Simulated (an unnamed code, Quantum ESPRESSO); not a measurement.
# NbB2 (P6/mmm): zone-centre phonons

Which modes does NbB2 (P6/mmm) have at the zone centre?

Calculated with Quantum ESPRESSO 7.5; DFT LDA, scalar-relativistic, plane waves, PseudoDojo norm-conserving pseudopotentials.

The database entry behind the starting cell differs from later determinations by our own check (an axis about 1.2 % long against later determinations), so it need not match the best structure at ambient conditions.

### 1. Set-up

Symmetry: P6/mmm, No. 191, hexagonal system. The conventional cell has a = 3.086 Å, b = 3.086 Å, c = 3.306 Å, α = 90.00°, β = 90.00°, γ = 120.00°. Nearest to Nb lie 12 B at 2.43 Å. Nearest to B lie 3 B at 1.78 Å and 6 Nb at 2.43 Å. Farther neighbours are not listed.

### 2. A first look

A cheap run with smearing and empty bands tells whether the crystal has a gap, which decides between fixed occupations and smearing later on.

File probe.in:

```
&control
   calculation = 'scf'
   prefix = 'x'
   outdir = './tmp'
   pseudo_dir = './pseudo'
   tprnfor = .true.
   tstress = .true.
   verbosity = 'high'
/
&system
   ibrav = 4
   celldm(1) = 5.83169482
   celldm(3) = 1.0712897
   nat = 3
   ntyp = 2
   ecutwfc = 82.0
   occupations = 'smearing'
   smearing = 'gaussian'
   degauss = 0.01
/
&electrons
   conv_thr = 1.0d-07
   mixing_beta = 0.7
   electron_maxstep = 100
/
ATOMIC_SPECIES
 Nb     92.9064  Nb.upf
 B      10.8100  B.upf
ATOMIC_POSITIONS crystal
 Nb     0.000000000   0.000000000   0.000000000
 B      0.333333330   0.666666670   0.500000000
 B      0.666666670   0.333333330   0.500000000
K_POINTS automatic
 6 6 6 0 0 0
```

Run with:

```
> OMP_NUM_THREADS=1 mpirun -n 8 pw.x -nk 8 -in probe.in > probe.out
```

The program printed:

```text
[banners, grids, parts of the stress and lines that vanish by symmetry left out]
Program PWSCF v.7.5
     bravais-lattice index     =            4
     lattice parameter (alat)  =       5.8317  a.u.
[...]
kinetic-energy cutoff     =      82.0000  Ry
     charge density cutoff     =     328.0000  Ry
     scf convergence threshold =      1.0E-07
[...]
Exchange-correlation= SLA  PW   NOGX NOGC
                           (   1   4   0   0   0   0   0)
[...]
24 Sym. Ops., with inversion, found
[...]
(     0          1          0      )
                  (     0          0          1      )
[...]
(  0.0000000  1.0000000  0.0000000 )
                  (  0.0000000  0.0000000  1.0000000 )
[...]
(     0         -1          0      )
                  (     0          0          1      )
[...]
(    -1          0          0      )
                  (     0          0          1      )
[...]
( -0.8660254 -0.5000000  0.0000000 )
                  (  0.0000000  0.0000000  1.0000000 )
[...]
number of k points=    28  Gaussian smearing, width (Ry)=  0.0100
[...]
End of self-consistent calculation
[...]
the Fermi energy is    18.5646 ev
!    total energy              =    -136.69501835 Ry
[...]
convergence has been achieved in   8 iterations
[...]
atom    1 type  1   force =    -0.00000000    0.00000000    0.00000000
     atom    2 type  2   force =     0.00000000   -0.00000000   -0.00000000
     atom    3 type  2   force =     0.00000000    0.00000000   -0.00000000
[...]
Total force =     0.000000     Total SCF correction =     0.000000
[...]
total   stress  (Ry/bohr**3)                   (kbar)     P=      -45.33
[...]
XML data file, charge density, pseudopotentials, collected wavefunctions

   JOB DONE.
```

Run time: 5.2 s. Hardware: 8 MPI ranks of Intel Xeon at 2.70GHz, shared host; 37 s of CPU time.

Numbers from this step:

```yaml
volume_per_atom: 9.089 Å³
pressure: -4.533 GPa
gap_on_the_k_mesh: 0 eV
```

No gap opens on this mesh, so smearing is kept; the start stands at -4.5 GPa.

### 3. Relaxation

Frequencies change by per cents with a per cent of volume, so the structure is first brought to rest at this level of theory.

File relax.in:

```
&control
   calculation = 'vc-relax'
   prefix = 'x'
   outdir = './tmp'
   pseudo_dir = './pseudo'
   tprnfor = .true.
   tstress = .true.
   forc_conv_thr = 2.0d-05
   etot_conv_thr = 1.0d-07
   nstep = 40
/
&system
   ibrav = 4
   celldm(1) = 5.83169482
   celldm(3) = 1.0712897
   nat = 3
   ntyp = 2
   ecutwfc = 82.0
   occupations = 'smearing'
   smearing = 'mv'
   degauss = 0.02
/
&electrons
   conv_thr = 1.0d-11
   mixing_beta = 0.7
   electron_maxstep = 100
/
&ions
/
&cell
   press_conv_thr = 0.2
/
ATOMIC_SPECIES
 Nb     92.9064  Nb.upf
 B      10.8100  B.upf
ATOMIC_POSITIONS crystal
 Nb     0.000000000   0.000000000   0.000000000
 B      0.333333330   0.666666670   0.500000000
 B      0.666666670   0.333333330   0.500000000
K_POINTS automatic
 15 15 12 0 0 0
```

Run with:

```
> OMP_NUM_THREADS=1 mpirun -n 8 pw.x -nk 8 -in relax.in > relax.out
```

The program printed:

```text
[banners, grids, parts of the stress and lines that vanish by symmetry left out]
[banner, memory and clock lines left out]
Program PWSCF v.7.5

[...]
kinetic-energy cutoff     =      82.0000  Ry
     charge density cutoff     =     328.0000  Ry
     scf convergence threshold =      1.0E-11
[...]
energy convergence thresh.=      1.0E-07
     force convergence thresh. =      2.0E-05
     press convergence thresh. =      2.0E-01
     Exchange-correlation= SLA  PW   NOGX NOGC
                           (   1   4   0   0   0   0   0)
[...]
24 Sym. Ops., with inversion, found
[...]
number of k points=   189  Marzari-Vanderbilt smearing, width (Ry)=  0.0200
[...]
End of self-consistent calculation
[...]
the Fermi energy is    18.6423 ev
!    total energy              =    -136.69581500 Ry
[...]
convergence has been achieved in  12 iterations
[...]
atom    1 type  1   force =     0.00000000   -0.00000000    0.00000000
     atom    2 type  2   force =     0.00000000    0.00000000    0.00000000
     atom    3 type  2   force =     0.00000000    0.00000000    0.00000000
     Total force =     0.000000     Total SCF correction =     0.000000
[...]
total   stress  (Ry/bohr**3)                   (kbar)     P=      -47.63
[...]
number of bfgs steps    =   0
[...]
CELL_PARAMETERS (alat=  5.83169482)
[...]
ATOMIC_POSITIONS (crystal)
Nb               0.0000000000       -0.0000000000        0.0000000000
B                0.3333333300        0.6666666700        0.5000000000
B                0.6666666700        0.3333333300        0.5000000000
[...]
New effective cutoffs (rho, wfc):  333.96   83.55
[...]
End of self-consistent calculation
[...]
the Fermi energy is    19.1397 ev
!    total energy              =    -136.69615836 Ry
[...]
convergence has been achieved in   7 iterations
[...]
atom    1 type  1   force =     0.00000000    0.00000000    0.00000000
     atom    2 type  2   force =     0.00000000    0.00000000    0.00000000
     atom    3 type  2   force =     0.00000000    0.00000000   -0.00000000
     Total force =     0.000000     Total SCF correction =     0.000000
[...]
total   stress  (Ry/bohr**3)                   (kbar)     P=       27.63
[...]
number of bfgs steps    =   1
[...]
CELL_PARAMETERS (alat=  5.83169482)
[...]
ATOMIC_POSITIONS (crystal)
Nb               0.0000000000       -0.0000000000        0.0000000000
[...]
New effective cutoffs (rho, wfc):  332.64   83.22
[...]
End of self-consistent calculation
[...]
the Fermi energy is    18.9652 ev
!    total energy              =    -136.69631283 Ry
[...]
convergence has been achieved in   8 iterations
[...]
atom    1 type  1   force =     0.00000000    0.00000000    0.00000000
     atom    2 type  2   force =    -0.00000000   -0.00000000    0.00000000
     atom    3 type  2   force =     0.00000000    0.00000000    0.00000000
     Total force =     0.000000     Total SCF correction =     0.000000
[...]
total   stress  (Ry/bohr**3)                   (kbar)     P=       -0.28
[...]
number of bfgs steps    =   2
[...]
CELL_PARAMETERS (alat=  5.83169482)
[...]
ATOMIC_POSITIONS (crystal)
[...]
New effective cutoffs (rho, wfc):  333.14   83.35
[...]
End of self-consistent calculation
[...]
the Fermi energy is    18.9680 ev
!    total energy              =    -136.69631683 Ry
[...]
convergence has been achieved in   6 iterations
[...]
atom    1 type  1   force =    -0.00000000   -0.00000000    0.00000000
     atom    2 type  2   force =    -0.00000000   -0.00000000   -0.00000000
     atom    3 type  2   force =     0.00000000    0.00000000   -0.00000000
     Total force =     0.000000     Total SCF correction =     0.000000
[...]
total   stress  (Ry/bohr**3)                   (kbar)     P=       -0.29
[...]
number of bfgs steps    =   3
[...]
CELL_PARAMETERS (alat=  5.83169482)
[...]
ATOMIC_POSITIONS (crystal)
[...]
New effective cutoffs (rho, wfc):  333.60   83.46
[...]
End of self-consistent calculation
[...]
the Fermi energy is    18.9724 ev
!    total energy              =    -136.69631798 Ry
[...]
convergence has been achieved in   6 iterations
[...]
atom    1 type  1   force =     0.00000000    0.00000000   -0.00000000
     atom    2 type  2   force =     0.00000000    0.00000000   -0.00000000
     atom    3 type  2   force =    -0.00000000   -0.00000000   -0.00000000
     Total force =     0.000000     Total SCF correction =     0.000000
[...]
total   stress  (Ry/bohr**3)                   (kbar)     P=       -0.00
[...]
number of bfgs steps    =   4
[...]
small trust_radius: resetting bfgs history
[...]
CELL_PARAMETERS (alat=  5.83169482)
[...]
ATOMIC_POSITIONS (crystal)
[...]
New effective cutoffs (rho, wfc):  333.60   83.46
[...]
End of self-consistent calculation
[...]
the Fermi energy is    18.9724 ev
!    total energy              =    -136.69631798 Ry
[...]
convergence has been achieved in   3 iterations
[...]
atom    1 type  1   force =    -0.00000000   -0.00000000    0.00000000
     atom    2 type  2   force =    -0.00000000   -0.00000000    0.00000000
     atom    3 type  2   force =    -0.00000000   -0.00000000    0.00000000
     Total force =     0.000000     Total SCF correction =     0.000000
[...]
total   stress  (Ry/bohr**3)                   (kbar)     P=        0.00
[...]
bfgs converged in   6 scf cycles and   5 bfgs steps
[...]
End of BFGS Geometry Optimization
     Final enthalpy           =    -136.6963179825 Ry
     File ./tmp/x.bfgs deleted, as requested
[...]
CELL_PARAMETERS (alat=  5.83169482)
[...]
ATOMIC_POSITIONS (crystal)
[...]
B                0.3333333300        0.6666666700        0.5000000000
B                0.6666666700        0.3333333300        0.5000000000
[...]
Final scf calculation at the relaxed structure.
[...]
kinetic-energy cutoff     =      82.0000  Ry
     charge density cutoff     =     328.0000  Ry
     scf convergence threshold =      1.0E-13
[...]
press convergence thresh. =      2.0E-01
     Exchange-correlation= SLA  PW   NOGX NOGC
                           (   1   4   0   0   0   0   0)
[...]
24 Sym. Ops., with inversion, found
[...]
number of k points=   189  Marzari-Vanderbilt smearing, width (Ry)=  0.0200
[...]
c_bands:  2 eigenvalues not converged
     c_bands:  1 eigenvalues not converged
     c_bands:  1 eigenvalues not converged
     c_bands:  1 eigenvalues not converged
     c_bands:  1 eigenvalues not converged
     c_bands:  1 eigenvalues not converged
     c_bands:  1 eigenvalues not converged
     c_bands:  1 eigenvalues not converged
[...]
End of self-consistent calculation
[...]
the Fermi energy is    18.9724 ev
!    total energy              =    -136.69630727 Ry
[...]
convergence has been achieved in  15 iterations
[...]
atom    1 type  1   force =     0.00000000    0.00000000    0.00000000
     atom    2 type  2   force =     0.00000000    0.00000000    0.00000000
     atom    3 type  2   force =     0.00000000    0.00000000    0.00000000
     Total force =     0.000000     Total SCF correction =     0.000000
[...]
total   stress  (Ry/bohr**3)                   (kbar)     P=       -0.16
[...]
XML data file, charge density, pseudopotentials, collected wavefunctions
```

Run time: 1.8 min. Hardware: 8 MPI ranks; 14 min of CPU time.

The steps of the relaxation:

```tsv
step	energy less that of the first step (eV)	largest force (eV/Å)	pressure (GPa)	volume (Å³)
1	0.0000	0.0000	-4.76	27.27
2	-0.0047	0.0000	2.76	26.61
3	-0.0068	0.0000	-0.03	26.84
4	-0.0068	0.0000	-0.03	26.84
5	-0.0068	0.0000	0.00	26.84
6	-0.0068	0.0000	0.00	26.84
7	-0.0067	0.0000	-0.02	26.84
```

```tsv
conventional cell, symmetrised	before	after	change
a (Å)	3.086	3.075	-0.4 %
b (Å)	3.086	3.075	-0.4 %
c (Å)	3.306	3.277	-0.9 %
volume (Å³/atom)	9.09	8.95	-1.6 %
```

Final coordinates:

```cif
data_structure
_symmetry_space_group_name_H-M 'P 1'
_symmetry_Int_Tables_number 1
_cell_length_a 3.0752
_cell_length_b 3.0752
_cell_length_c 3.2767
_cell_angle_alpha 90.000
_cell_angle_beta 90.000
_cell_angle_gamma 120.000
_cell_volume 26.84
loop_
_atom_site_label
_atom_site_type_symbol
_atom_site_fract_x
_atom_site_fract_y
_atom_site_fract_z
_atom_site_occupancy
Nb1 Nb 0.00000 0.00000 0.00000 1
B2 B 0.33333 0.66667 0.50000 1
B3 B 0.66667 0.33333 0.50000 1
```

The last row of the table of steps is pw.x's closing run on a basis chosen anew for the final cell, so its energy can jump.

This step gave:

| Item | Value |
| --- | --- |
| volume per atom | 8.945 Å³ |
| pressure | -0.016 GPa |

The volume changes by -1.6 % from the cell with which this run began.

### 4. Self-consistent run for the response

The response is built on this ground state, so it is converged far tighter than an energy would need. Smearing stays on, as the first look found no gap above 0.3 eV.

File scf.in:

```
&control
   calculation = 'scf'
   prefix = 'x'
   outdir = './tmp'
   pseudo_dir = './pseudo'
   tprnfor = .true.
   tstress = .true.
/
&system
   ibrav = 4
   celldm(1) = 5.81122785
   celldm(3) = 1.06554174
   nat = 3
   ntyp = 2
   ecutwfc = 82.0
   occupations = 'smearing'
   smearing = 'mv'
   degauss = 0.02
/
&electrons
   conv_thr = 1.0d-12
   mixing_beta = 0.7
   electron_maxstep = 100
/
ATOMIC_SPECIES
 Nb     92.9064  Nb.upf
 B      10.8100  B.upf
ATOMIC_POSITIONS crystal
 Nb     0.000000000   0.000000000   0.000000000
 B      0.333333333   0.666666667   0.500000000
 B      0.666666667   0.333333333   0.500000000
K_POINTS automatic
 15 15 12 0 0 0
```

Run with:

```
> OMP_NUM_THREADS=1 mpirun -n 8 pw.x -nk 8 -in scf.in > scf.out
```

The program printed:

```text
[banners, grids, parts of the stress and lines that vanish by symmetry left out]
[banner, memory and clock lines left out]
Program PWSCF v.7.5

[...]
kinetic-energy cutoff     =      82.0000  Ry
     charge density cutoff     =     328.0000  Ry
     scf convergence threshold =      1.0E-12
[...]
Exchange-correlation= SLA  PW   NOGX NOGC
                           (   1   4   0   0   0   0   0)
[...]
24 Sym. Ops., with inversion, found
[...]
number of k points=   189  Marzari-Vanderbilt smearing, width (Ry)=  0.0200
[...]
End of self-consistent calculation
[...]
the Fermi energy is    18.9724 ev
!    total energy              =    -136.69630727 Ry
[...]
convergence has been achieved in  13 iterations
[...]
atom    1 type  1   force =     0.00000000    0.00000000   -0.00000000
     atom    2 type  2   force =     0.00000000    0.00000000    0.00000000
     atom    3 type  2   force =     0.00000000    0.00000000   -0.00000000
     Total force =     0.000000     Total SCF correction =     0.000000
[...]
total   stress  (Ry/bohr**3)                   (kbar)     P=       -0.16
[...]
XML data file, charge density, pseudopotentials, collected wavefunctions
```

Run time: 19 s. Hardware: 8 MPI ranks.

Read from the output:

```yaml
pressure: -0.01667 GPa
```

The cell stands at -0.017 GPa, close enough for phonons.

[end of part 1 of 3]

[Host names and launcher messages were left out of these logs when they were recorded.]

[Logs are printed without paths, hosts, clocks, repeated set-up lines and the standing remarks that a program may print on its own settings, such as how far it seeks lower states.]

[Hosts, paths, dates, database ids (printed as entryN), source tags and the programs' standing remarks are cut or masked in the printed files.]
